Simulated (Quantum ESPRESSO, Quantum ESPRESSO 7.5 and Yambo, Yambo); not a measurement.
**TlTe (GaSe-type monolayer): G0W0 with Yambo, start to end**

How does a plane-wave GW calculation on TlTe (GaSe-type monolayer) run from the first input to the gap?

Method: PBE and many-body steps on it, plane waves, in Quantum ESPRESSO 7.5 and Yambo 5.3.0.

**1. Starting point**

The cell holds 4 atoms: 2 Tl and 2 Te. Cell: a = 4.544 Å, b = 4.544 Å, c = 19.000 Å, α = 90.0°, β = 90.0°, γ = 120.0°. Vacuum lies along c.

As a file:

```cif
data_structure
_symmetry_space_group_name_H-M 'P 1'
_symmetry_Int_Tables_number 1
_cell_length_a 4.5437
_cell_length_b 4.5437
_cell_length_c 19.0000
_cell_angle_alpha 90.000
_cell_angle_beta 90.000
_cell_angle_gamma 120.000
_cell_volume 339.71
loop_
_atom_site_label
_atom_site_type_symbol
_atom_site_fract_x
_atom_site_fract_y
_atom_site_fract_z
_atom_site_occupancy
Tl1 Tl 0.33333 0.66667 0.57687 1
Tl2 Tl 0.33333 0.66667 0.42313 1
Te3 Te 0.66667 0.33333 0.64943 1
Te4 Te 0.66667 0.33333 0.35057 1
```

The structure was relaxed with PBE. The runs that relaxed it are not among those shown. Spin-orbit coupling is left out unless a step names it.

**2. Ground state**

This step: Quantum ESPRESSO 7.5; DFT, PBE, plane waves, norm-conserving pseudopotentials.

The ground-state density comes first.

Input file pw.in:

```
&control
  calculation = 'scf'
  prefix = 'x'
  outdir = 'o'
  pseudo_dir = 'pseudo'
/
&system
  ibrav = 0
  nat = 4
  ntyp = 2
  ecutwfc = 68.0
  nbnd = 35
  force_symmorphic = .true.
/
&electrons
  conv_thr = 1e-10
  electron_maxstep = 80
  mixing_beta = 0.5
/
ATOMIC_SPECIES
  Tl 204.38 Tl.upf
  Te 127.6 Te.upf
CELL_PARAMETERS angstrom
  4.5437138309 -0.0000000002 0.0000000000
  -2.2718569153 3.9349716052 0.0000000000
  0.0000000000 0.0000000000 19.0000000000
ATOMIC_POSITIONS crystal
  Tl 0.3333333333 0.6666666667 0.5768673338
  Tl 0.3333333333 0.6666666667 0.4231326662
  Te 0.6666666667 0.3333333333 0.6494308644
  Te 0.6666666667 0.3333333333 0.3505691356
K_POINTS automatic
  9 9 1 0 0 0
```

Launch:

```console
OMP_NUM_THREADS=1 mpirun -n 4 pw.x -nk 4 -in pw.in > pw.out
```

What it wrote:

```text
Program PWSCF v.7.5 starts

     This program is part of the open-source Quantum ESPRESSO suite
     for quantum simulation of materials; please cite
         "P. Giannozzi et al., J. Phys.:Condens. Matter 21 395502 (2009);
         "P. Giannozzi et al., J. Phys.:Condens. Matter 29 465901 (2017);
         "P. Giannozzi et al., J. Chem. Phys. 152 154105 (2020);
     in publications or presentations arising from this work. More details at
     Message from routine setup:
     using ibrav=0 with symmetry is DISCOURAGED, use correct ibrav instead

     G-vector sticks info

     bravais-lattice index     =            0
     lattice parameter (alat)  =       8.5864  a.u.
     unit-cell volume          =    2292.4653 (a.u.)^3
     number of atoms/cell      =            4
     number of atomic types    =            2
     number of electrons       =        58.00
     number of Kohn-Sham states=           35
     kinetic-energy cutoff     =      68.0000  Ry
     charge density cutoff     =     272.0000  Ry
     scf convergence threshold =      1.0E-10
     mixing beta               =       0.5000
     number of iterations used =            8  plain     mixing
     Exchange-correlation= PBE
                           (   1   4   3   4   0   0   0)

     celldm(1)=   8.586375  celldm(2)=   0.000000  celldm(3)=   0.000000
     celldm(4)=   0.000000  celldm(5)=   0.000000  celldm(6)=   0.000000

     crystal axes: (cart. coord. in units of alat)
               a(1) = (   1.000000  -0.000000   0.000000 )
               a(2) = (  -0.500000   0.866025   0.000000 )
               a(3) = (   0.000000   0.000000   4.181601 )

     reciprocal axes: (cart. coord. in units 2 pi/alat)
               b(1) = (  1.000000  0.577350 -0.000000 )
               b(2) = (  0.000000  1.154701 -0.000000 )
               b(3) = ( -0.000000 -0.000000  0.239143 )
     Pseudo is Norm-conserving + core correction, Zval = 13.0
     Generated using ONCVPSP code by D. R. Hamann
     Using radial grid of 2032 points,  6 beta functions with:
     Pseudo is Norm-conserving + core correction, Zval = 16.0
     Generated using ONCVPSP code by D. R. Hamann
     Using radial grid of 1294 points,  6 beta functions with:
     Tl               13.00   204.38000     Tl( 1.00)
     Te               16.00   127.60000     Te( 1.00)

     12 Sym. Ops. (no inversion) found

   Cartesian axes

     site n.     atom                  positions (alat units)
         1        Tl     tau(   1) = (  -0.0000000   0.5773503   2.4122292  )
         2        Tl     tau(   2) = (  -0.0000000   0.5773503   1.7693721  )
         3        Te     tau(   3) = (   0.5000000   0.2886751   2.7156610  )
         4        Te     tau(   4) = (   0.5000000   0.2886751   1.4659404  )

     number of k points=    12
                       cart. coord. in units 2pi/alat
        k(    1) = (   0.0000000   0.0000000   0.0000000), wk =   0.0246914
        k(    2) = (   0.0000000   0.1283001   0.0000000), wk =   0.1481481
        k(    3) = (   0.0000000   0.2566001   0.0000000), wk =   0.1481481
        k(    4) = (   0.0000000   0.3849002   0.0000000), wk =   0.1481481
        k(    5) = (   0.0000000   0.5132002   0.0000000), wk =   0.1481481
        k(    6) = (   0.1111111   0.1924501   0.0000000), wk =   0.1481481
        k(    7) = (   0.1111111   0.3207501   0.0000000), wk =   0.2962963
        k(    8) = (   0.1111111   0.4490502   0.0000000), wk =   0.2962963
        k(    9) = (   0.1111111   0.5773503   0.0000000), wk =   0.1481481
        k(   10) = (   0.2222222   0.3849002   0.0000000), wk =   0.1481481
        k(   11) = (   0.2222222   0.5132002   0.0000000), wk =   0.2962963
        k(   12) = (   0.3333333   0.5773503   0.0000000), wk =   0.0493827

     Dense  grid:   173637 G-vectors     FFT dimensions: (  45,  45, 192)

     Initial potential from superposition of free atoms

     starting charge      57.9896, renormalised to      58.0000
     Starting wfcs are   36 randomized atomic wfcs

     per-process dynamical memory:   142.3 Mb

     Self-consistent Calculation

     iteration #  1     ecut=    68.00 Ry     beta= 0.50

     Threshold (ethr) on eigenvalues was too large:
     Diagonalizing with lowered threshold

     total energy              =    -662.66561019 Ry
     estimated scf accuracy    <       0.06438778 Ry

     iteration #  2     ecut=    68.00 Ry     beta= 0.50

     total energy              =    -662.67122824 Ry
     estimated scf accuracy    <       0.04792002 Ry

     iteration #  3     ecut=    68.00 Ry     beta= 0.50

     total energy              =    -662.68140559 Ry
     estimated scf accuracy    <       0.01079678 Ry

     iteration #  4     ecut=    68.00 Ry     beta= 0.50

     total energy              =    -662.68297754 Ry
     estimated scf accuracy    <       0.00052904 Ry

     iteration #  5     ecut=    68.00 Ry     beta= 0.50

     total energy              =    -662.68304336 Ry
     estimated scf accuracy    <       0.00007756 Ry

     iteration #  6     ecut=    68.00 Ry     beta= 0.50

     total energy              =    -662.68305619 Ry
     estimated scf accuracy    <       0.00000293 Ry

     iteration #  7     ecut=    68.00 Ry     beta= 0.50

     total energy              =    -662.68305692 Ry
     estimated scf accuracy    <       0.00000169 Ry

     iteration #  8     ecut=    68.00 Ry     beta= 0.50

     total energy              =    -662.68305735 Ry
     estimated scf accuracy    <       0.00000012 Ry

     iteration #  9     ecut=    68.00 Ry     beta= 0.50

     total energy              =    -662.68305737 Ry
     estimated scf accuracy    <          3.5E-09 Ry

     iteration # 10     ecut=    68.00 Ry     beta= 0.50

     total energy              =    -662.68305737 Ry
     estimated scf accuracy    <          1.4E-09 Ry

     iteration # 11     ecut=    68.00 Ry     beta= 0.50

     End of self-consistent calculation

          k = 0.0000 0.0000 0.0000 ( 21707 PWs)   bands (ev):

   -36.1004 -36.1004 -36.1003 -36.1003 -36.0512 -36.0512 -36.0510 -36.0510
   -36.0346 -36.0345 -11.4400 -11.1530 -11.1530 -11.0582 -10.9917 -10.9917
   -10.9755 -10.9755 -10.9007 -10.8004 -10.8004 -10.3968  -5.7168  -3.6837
    -0.4637  -0.4637  -0.3477  -0.3477  -0.0890   0.4262   1.7691   3.7340
     3.7340   4.8796   4.8796

          k = 0.0000 0.1283 0.0000 ( 21737 PWs)   bands (ev):

   -36.1003 -36.1003 -36.1002 -36.1002 -36.0512 -36.0512 -36.0512 -36.0511
   -36.0346 -36.0345 -11.4403 -11.2491 -11.1739 -11.1538 -11.0152 -10.9843
   -10.9686 -10.8815 -10.8014 -10.7751 -10.7052 -10.3242  -5.7373  -3.8039
    -1.0806  -0.8875  -0.6016  -0.4664   0.0098   0.9113   2.2270   3.3860
     3.8830   4.4907   5.1028

          k = 0.0000 0.2566 0.0000 ( 21713 PWs)   bands (ev):

   -36.1003 -36.1003 -36.1001 -36.1001 -36.0512 -36.0512 -36.0512 -36.0511
   -36.0345 -36.0344 -11.4515 -11.3562 -11.2908 -11.1562 -11.0268 -10.9652
   -10.9513 -10.8528 -10.8036 -10.7018 -10.3614 -10.0976  -5.8491  -4.2096
    -1.8437  -1.3622  -0.9088  -0.7356  -0.1332   1.1595   2.3089   3.6405
     4.1601   4.2044   5.5996

          k = 0.0000 0.3849 0.0000 ( 21676 PWs)   bands (ev):

     [... further k-points ...]

     highest occupied, lowest unoccupied level (ev):     0.0098    0.4262

!    total energy              =    -662.68305737 Ry
     estimated scf accuracy    <          3.7E-11 Ry

     The total energy is the sum of the following terms:
     one-electron contribution =   -1585.86258859 Ry
     hartree contribution      =     806.33945674 Ry
     xc contribution           =    -175.19067748 Ry
     ewald contribution        =     292.03075196 Ry

     convergence has been achieved in  11 iterations

     XML data file, charge density, pseudopotentials, collected wavefunctions

=------------------------------------------------------------------------------=
   JOB DONE.
=------------------------------------------------------------------------------=
```

Elapsed: 39 s, on 4 MPI ranks of Arm Neoverse V2, shared host; peak memory 0.92 GiB.

This step gave:

- total energy: -9016.2623 eV
- gap: 0.4164 eV
- k of the valence top: 0, 0.1111, 0
- k of the conduction bottom: 0, 0, 0
- least direct gap: 0.5152 eV

The gap is indirect, with the least direct gap 0.10 eV higher.

**3. Bands along the symmetry lines**

Levels along a band path, at the cheap level, show where the edges lie and whether the meshes to come will hold them.

Input file pw.in:

```
&control
  calculation = 'bands'
  prefix = 'x'
  outdir = 'o'
  pseudo_dir = 'pseudo'
/
&system
  ibrav = 0
  nat = 4
  ntyp = 2
  ecutwfc = 68.0
  nbnd = 35
  force_symmorphic = .true.
/
&electrons
  conv_thr = 1e-9
  electron_maxstep = 80
  diago_full_acc = .true.
  diago_thr_init = 5e-6
/
ATOMIC_SPECIES
  Tl 204.38 Tl.upf
  Te 127.6 Te.upf
CELL_PARAMETERS angstrom
  4.5437138309 -0.0000000002 0.0000000000
  -2.2718569153 3.9349716052 0.0000000000
  0.0000000000 0.0000000000 19.0000000000
ATOMIC_POSITIONS crystal
  Tl 0.3333333333 0.6666666667 0.5768673338
  Tl 0.3333333333 0.6666666667 0.4231326662
  Te 0.6666666667 0.3333333333 0.6494308644
  Te 0.6666666667 0.3333333333 0.3505691356
K_POINTS crystal
  25
  0.00000000 0.00000000 0.00000000 1
  0.06250000 0.00000000 0.00000000 1
  0.12500000 0.00000000 0.00000000 1
  0.18750000 0.00000000 0.00000000 1
  0.25000000 0.00000000 0.00000000 1
  0.31250000 0.00000000 0.00000000 1
  0.37500000 0.00000000 0.00000000 1
  0.43750000 0.00000000 0.00000000 1
  0.50000000 0.00000000 0.00000000 1
  0.47916667 0.04166667 0.00000000 1
  0.45833333 0.08333333 0.00000000 1
  0.43750000 0.12500000 0.00000000 1
  0.41666666 0.16666666 0.00000000 1
  0.39583333 0.20833333 0.00000000 1
  0.37500000 0.25000000 0.00000000 1
  0.35416666 0.29166666 0.00000000 1
  0.33333333 0.33333333 0.00000000 1
  0.29166666 0.29166666 0.00000000 1
  0.25000000 0.25000000 0.00000000 1
  0.20833333 0.20833333 0.00000000 1
  0.16666666 0.16666666 0.00000000 1
  0.12500000 0.12500000 0.00000000 1
  0.08333333 0.08333333 0.00000000 1
  0.04166667 0.04166667 0.00000000 1
  0.00000000 0.00000000 0.00000000 1
```

What it wrote:

```text
[banner, memory and clock lines left out]
Program PWSCF v.7.5 starts

     Atomic positions and unit cell read from directory:
     o/x.save/

     Message from routine setup:
     using ibrav=0 with symmetry is DISCOURAGED, use correct ibrav instead

     G-vector sticks info

     bravais-lattice index     =            0
     lattice parameter (alat)  =       8.5864  a.u.
     unit-cell volume          =    2292.4653 (a.u.)^3
     number of atoms/cell      =            4
     number of atomic types    =            2
     number of electrons       =        58.00
     number of Kohn-Sham states=           35
     kinetic-energy cutoff     =      68.0000  Ry
     charge density cutoff     =     272.0000  Ry
     Exchange-correlation= PBE
                           (   1   4   3   4   0   0   0)

     celldm(1)=   8.586375  celldm(2)=   0.000000  celldm(3)=   0.000000
     celldm(4)=   0.000000  celldm(5)=   0.000000  celldm(6)=   0.000000

     crystal axes: (cart. coord. in units of alat)
               a(1) = (   1.000000  -0.000000   0.000000 )
               a(2) = (  -0.500000   0.866025   0.000000 )
               a(3) = (   0.000000   0.000000   4.181601 )

     reciprocal axes: (cart. coord. in units 2 pi/alat)
               b(1) = (  1.000000  0.577350 -0.000000 )
               b(2) = (  0.000000  1.154701 -0.000000 )
               b(3) = ( -0.000000 -0.000000  0.239143 )
     Pseudo is Norm-conserving + core correction, Zval = 13.0
     Generated using ONCVPSP code by D. R. Hamann
     Using radial grid of 2032 points,  6 beta functions with:
     Pseudo is Norm-conserving + core correction, Zval = 16.0
     Generated using ONCVPSP code by D. R. Hamann
     Using radial grid of 1294 points,  6 beta functions with:
     Tl               13.00   204.38000     Tl( 1.00)
     Te               16.00   127.60000     Te( 1.00)

     12 Sym. Ops. (no inversion) found

   Cartesian axes

     site n.     atom                  positions (alat units)
         1        Tl     tau(   1) = (  -0.0000000   0.5773503   2.4122292  )
         2        Tl     tau(   2) = (  -0.0000000   0.5773503   1.7693721  )
         3        Te     tau(   3) = (   0.5000000   0.2886751   2.7156610  )
         4        Te     tau(   4) = (   0.5000000   0.2886751   1.4659404  )

     number of k points=    25
                       cart. coord. in units 2pi/alat
        k(    1) = (   0.0000000   0.0000000   0.0000000), wk =   0.0800000
        k(    2) = (   0.0625000   0.0360844   0.0000000), wk =   0.0800000
        k(    3) = (   0.1250000   0.0721688   0.0000000), wk =   0.0800000
[...]
[... 13 further rows ...]
        k(   24) = (   0.0416667   0.0721688   0.0000000), wk =   0.0800000
        k(   25) = (   0.0000000   0.0000000   0.0000000), wk =   0.0800000

     Dense  grid:   173637 G-vectors     FFT dimensions: (  45,  45, 192)

     The potential is recalculated from file :
     o/x.save/charge-density

     Starting wfcs are   36 randomized atomic wfcs

     Band Structure Calculation

     End of band structure calculation

          k = 0.0000 0.0000 0.0000 ( 21707 PWs)   bands (ev):

   -36.1003 -36.1003 -36.1003 -36.1002 -36.0511 -36.0511 -36.0510 -36.0510
   -36.0346 -36.0345 -11.4399 -11.1529 -11.1529 -11.0582 -10.9917 -10.9916
   -10.9754 -10.9754 -10.9007 -10.8004 -10.8004 -10.3967  -5.7167  -3.6837
[...]
3.7340   4.8796   4.8797

          k = 0.0625 0.0361 0.0000 ( 21745 PWs)   bands (ev):

[...]
3.7851   4.7018   4.9537

          k = 0.1250 0.0722 0.0000 ( 21745 PWs)   bands (ev):

[...]
3.9169   4.4366   5.1568

[...]
k = 0.0417 0.0722 0.0000 ( 21739 PWs)   bands (ev):

[...]
3.8036   4.6631   4.9697

          k = 0.0000 0.0000 0.0000 ( 21707 PWs)   bands (ev):

[...]
-10.9754 -10.9754 -10.9007 -10.8004 -10.8004 -10.3967  -5.7167  -3.6837
    -0.4637  -0.4637  -0.3477  -0.3477  -0.0890   0.4263   1.7692   3.7340
     3.7340   4.8796   4.8796

     XML data file, pseudopotentials, collected wavefunctions
```

Wall time 21 s (4 MPI ranks); peak memory 0.7 GiB; 83 s of CPU time.

Numbers from this step:

```
gap                        : 0.4192 eV
k of the valence top       : 0.125, 0, 0
k of the conduction bottom : 0, 0, 0
least direct gap           : 0.5152 eV
```

The gap is 0.419 eV, +0.003 eV from the run before at this level.

Electronic bands along the path, in eV, zero at the top of the highest filled band:

```csv
point,band 26,band 27,band 28,band 29,band 30,band 31,band 32,band 33
Γ,-0.47,-0.35,-0.35,-0.10,0.42,1.76,3.73,3.73
halfway,-1.42,-1.00,-0.81,-0.22,1.13,2.24,3.75,4.16
M,-1.41,-1.37,-1.19,-0.96,0.63,2.14,3.76,3.86
halfway,-1.90,-1.66,-1.13,-1.02,1.02,2.72,3.67,4.18
K,-2.28,-1.47,-1.28,-1.06,1.21,2.68,3.90,4.55
halfway,-1.47,-1.37,-1.21,-0.27,1.31,2.83,3.38,4.10
Γ,-0.47,-0.35,-0.35,-0.10,0.42,1.76,3.73,3.73
```

(Continued in part 2 of 3.)

[Paths, hosts, dates, memory and timing lines, banners, echoed tables and standing remarks are left out of the program output.]

[Logs are printed without paths, hosts, clocks, repeated set-up lines and the standing remarks that a program may print on its own settings, such as how far it seeks lower states.]

[Runs of the session that timed out or met a known fault of the program may be left out.]

[Hosts, paths, dates, database ids (printed as entryN), source tags and the programs' standing remarks are cut or masked in the printed files.]
